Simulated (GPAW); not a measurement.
# Conductance, spin polarisation and thermopower of a gold chain with one bridging iron atom at 300 K

An iron atom bridging one bond of a gold chain makes a magnetic contact between non-magnetic leads. Such a contact might turn a temperature difference into a spin current without any net charge current. Whether it does so depends on how differently the two spins are transmitted near the Fermi level.

## Two currents from one Landauer formula

Without spin-orbit coupling or spin-flip scattering, electrons of spin $\sigma$ cross the junction independently of the other spin. With $e>0$ and the current counted along the electron flow from left to right,

$$I_\sigma=\frac{e}{h}\int T_\sigma(E)\,[f_L(E)-f_R(E)]\,dE .$$

Transport is taken as coherent and elastic. Let the left lead have the higher electrochemical potential by $\Delta\mu$ and the higher temperature by $\Delta\Theta$. To first order in both,

$$f_L-f_R=\left(-\frac{\partial f}{\partial E}\right)\left[\Delta\mu+\frac{E-E_F}{\Theta}\,\Delta\Theta\right].$$

With the moments

$$L_{n\sigma}=\int T_\sigma(E)\,(E-E_F)^n\left(-\frac{\partial f}{\partial E}\right)dE ,$$

the current becomes

$$I_\sigma=\frac{e}{h}\left[L_{0\sigma}\,\Delta\mu+L_{1\sigma}\frac{\Delta\Theta}{\Theta}\right]=G_\sigma\left[\frac{\Delta\mu}{e}-S_\sigma\,\Delta\Theta\right],$$

$$G_\sigma=\frac{e^2}{h}L_{0\sigma},\qquad S_\sigma=-\frac{1}{e\Theta}\frac{L_{1\sigma}}{L_{0\sigma}} .$$

The Sommerfeld approximation now replaces $T_\sigma(E)$ by a straight line through its value at $E_F$. With $x=(E-E_F)/k_B\Theta$, the weight $-\partial f/\partial x=e^x/(e^x+1)^2$ is even and has unit area, so $L_{0\sigma}=T_\sigma(E_F)$. The first moment needs

$$\int_{-\infty}^{\infty}\frac{x^2e^x}{(e^x+1)^2}\,dx=2\sum_{n=1}^{\infty}(-1)^{n+1}n\int_0^\infty x^2e^{-nx}dx=4\sum_{n=1}^{\infty}\frac{(-1)^{n+1}}{n^2}=\frac{\pi^2}{3}.$$

Hence $L_{1\sigma}=(\pi^2/3)(k_B\Theta)^2\,T_\sigma'(E_F)$, and

$$G_\sigma=\frac{e^2}{h}T_\sigma(E_F),\qquad S_\sigma=-\frac{\pi^2k_B^2\Theta}{3e}\left.\frac{d\ln T_\sigma}{dE}\right|_{E_F}.$$

If spins relax quickly in the leads, both currents feel the same voltage. Zero total current then requires $\Delta\mu/e=S\,\Delta\Theta$ with

$$S=\frac{G_\uparrow S_\uparrow+G_\downarrow S_\downarrow}{G_\uparrow+G_\downarrow}.$$

Putting this voltage back gives equal and opposite spin currents, whose difference is

$$I_\uparrow-I_\downarrow=-\frac{2G_\uparrow G_\downarrow}{G_\uparrow+G_\downarrow}(S_\uparrow-S_\downarrow)\,\Delta\Theta .$$

Under a small bias at uniform temperature, the polarisation of the current is $P=(G_\uparrow-G_\downarrow)/(G_\uparrow+G_\downarrow)$.

## The numbers for the iron bridge

The transmissions were computed with the PBE functional. The subscripts $-$, $0$ and $+$ mark energies one grid step below, at and one step above the Fermi level.

| quantity | symbol | value | unit | origin |
| --- | --- | --- | --- | --- |
| transmission of spin up one grid step below the Fermi level | $T^{up}_{-}$ | 0.7560 | – | computed [1] |
| transmission of spin up at the Fermi level | $T^{up}_{0}$ | 0.7077 | – | computed [1] |
| transmission of spin up one grid step above | $T^{up}_{+}$ | 0.6492 | – | computed [1] |
| transmission of spin down one grid step below the Fermi level | $T^{down}_{-}$ | 0.9752 | – | computed [1] |
| transmission of spin down at the Fermi level | $T^{down}_{0}$ | 0.9562 | – | computed [1] |
| transmission of spin down one grid step above | $T^{down}_{+}$ | 0.9183 | – | computed [1] |
| grid step | $\delta$ | 0.02500 | eV | computed [1] |
| temperature | $\Theta$ | 300 | K | chosen condition |
| level of the transmission function | $\text{level}$ | PBE, dzp atomic-orbital basis | – | computed [1] |

[1] Computed: GPAW 26.7.0, PAW setups; Landauer transmission from Green's functions with principal layers (ASE), zero bias.

Constants: $G_0$ = 7.7481×10⁻⁵ S; $k_B$ = 8.6173×10⁻⁵ eV/K.

**Conductance.** Since $e^2/h=G_0/2$,

$$G=\frac{G_0}{2}\left(T^{up}_0+T^{down}_0\right)=\frac{7.7481\times10^{-5}\ \text{S}}{2}\,(0.7077+0.9562)=64.46\ \mu\text{S}.$$

**Polarisation.**

$$P=\frac{0.7077-0.9562}{0.7077+0.9562}=-0.149 .$$

The negative sign means that spin down carries the larger share.

**Thermopower of each spin.** With $k_B$ in eV/K, one factor of eV divided by $e$ becomes a volt, and $10^6$ converts volts to microvolts:

$$c=\frac{\pi^2}{3}\,(8.6173\times10^{-5})^2\times300\times10^6=7.329\ \mu\text{V eV/K}.$$

The logarithmic slope is taken as a central difference over two grid steps:

$$S_\uparrow=-\frac{7.329}{2\times0.02500}\ln\frac{0.6492}{0.7560}=-\frac{7.329\times(-0.1523)}{0.05000}=22.3\ \mu\text{V/K},$$

$$S_\downarrow=-\frac{7.329}{2\times0.02500}\ln\frac{0.9183}{0.9752}=-\frac{7.329\times(-0.06012)}{0.05000}=8.81\ \mu\text{V/K}.$$

Both are positive because both transmissions fall with energy.

**Charge and spin-dependent thermopower.**

$$S=\frac{0.7077\times22.3+0.9562\times8.81}{0.7077+0.9562}=\frac{24.21}{1.664}=14.5\ \mu\text{V/K},$$

$$S_\uparrow-S_\downarrow=22.3-8.81=13.5\ \mu\text{V/K}.$$

**Spin current at zero charge current.** Inserting $G_\sigma=(G_0/2)T_\sigma$ gives

$$\frac{|I_\uparrow-I_\downarrow|}{\Delta\Theta}=G_0\,\frac{T^{up}_0T^{down}_0}{T^{up}_0+T^{down}_0}\,|S_\uparrow-S_\downarrow|$$

$$=\frac{5.243\times10^{-5}\ \text{S}}{1.664}\times13.5\times10^{-6}\ \text{V/K}=425\ \text{pA/K}.$$

## Where the straight line fails

The reference uses the same computed $T_\sigma(E)$ but integrates over its whole range, with $\ln T_\sigma$ interpolated on a fine grid. The comparison therefore tests the Sommerfeld step, including its numerical slope, and not the transmissions themselves.

| quantity | by hand | reference | unit | hand value less reference |
| --- | --- | --- | --- | --- |
| spin polarisation | −0.149 | −0.136 (a) | – | −0.013 |
| charge thermopower | 14.5 | 21.2 (a) | µV/K | −6.70 |
| spin-dependent thermopower | 13.5 | 5.49 (a) | µV/K | +8.01 (+146 %) |

(a) Full calculation, as in [1].

The polarisation survives fairly well. The charge thermopower comes out about a third too low, and the spin-dependent one at about two and a half times the reference. The transmissions around the Fermi level show why.

transmissions over the thermal window (input of the reference) (computed: GPAW 26.7.0, PAW setups; Landauer transmission from Green's functions with principal layers (ASE), zero bias):

| E − E_F (eV) | T up | T down |
| --- | --- | --- |
| −0.07500 | 0.8306 | 0.9904 |
| −0.05000 | 0.7961 | 0.9851 |
| −0.02500 | 0.7560 | 0.9752 |
| 0 | 0.7077 | 0.9562 |
| 0.02500 | 0.6492 | 0.9183 |
| 0.05000 | 0.5784 | 0.8399 |
| 0.07500 | 0.4945 | 0.6772 |

Between one step below and one step above $E_F$, the spin-down transmission falls by about 0.057. Between two steps below and two above it falls by about 0.15, and for three steps by about 0.31. A straight line would give falls in the ratio 1 : 2 : 3, but these are about 1 : 2.6 : 5.5. For spin up the falls are about 0.11, 0.22 and 0.34, close to a straight line.

The size of the neglected term can be estimated. At 300 K, $k_B\Theta$ is about 0.026 eV, nearly one grid step. The first two spin-down falls correspond to a cubic term about 0.1 times the linear one at one step from $E_F$. In $L_{1\downarrow}$ the linear term is weighted by $\pi^2/3\approx3.3$. The cubic term is weighted by the fourth moment, which the same series method gives as $7\pi^4/15\approx45$. The supposed correction, about 4.5, thus exceeds the leading term, 3.3.

The expansion therefore makes $S_\downarrow$ too small by roughly a factor of two. This lowers $S$ and raises $S_\uparrow-S_\downarrow$, as the comparison shows. Adding the cubic term would not be a sound repair: about half the thermal weight in $L_1$ lies beyond the energies listed, where the full curve is needed. The spin current is proportional to $S_\uparrow-S_\downarrow$, so the 425 pA/K is too high by roughly the same factor of two and a half.

## What can be trusted

Within the two-current picture, the full thermal average gives a conductance of roughly 62 µS, slightly below the hand value, and a current polarisation of some 14 % in favour of spin down. The full integrals also give a charge thermopower of 21.2 µV/K and a spin-dependent one of 5.49 µV/K.

The last value is fragile. At the upper end of the listed energies, spin down has the steeper relative fall, so the order of the two slopes is reversed there. A semilocal functional can misplace iron d levels by a few tenths of an eV, more than the whole listed range. Even the sign of $S_\uparrow-S_\downarrow$ is therefore not secure for a real contact. Leads thicker than a monatomic chain would also change $T_\sigma(E)$.

The calculation further holds the iron moment fixed. At 300 K a single moment between non-magnetic leads turns about unless a very strong magnetic field holds it. If it turns slowly compared with the passage of an electron, the charge conductance and charge thermopower keep their values, because the leads single out no spin direction. The spin current follows the moment and averages to zero. So the contact does turn a temperature difference into a spin current without net charge current in this calculation, but only while the moment is held in one direction.

## A neighbouring quantity

The heat carried by the electrons follows from the same Landauer formula, with the transmission weighted by the square of the energy from the Fermi level. Its ratio to the electrical conductance would test the Wiedemann–Franz law in this junction. It would probe mainly the part of the transmission that is symmetric about the Fermi level, whereas the thermopower probes the antisymmetric part.

Measured cost of this study's runs, whether or not they are used above (GPAW, PBE, LCAO, spin-polarised, FeAu12, 13 atoms, k-mesh 1×1×3, basis dzp), all on 1 thread of Arm Neoverse V1, shared host:

| run | transverse mesh | wall time |
| --- | --- | --- |
| relaxation | – | 6.1 min |
| transmission | 1×1 | 2.2 min |
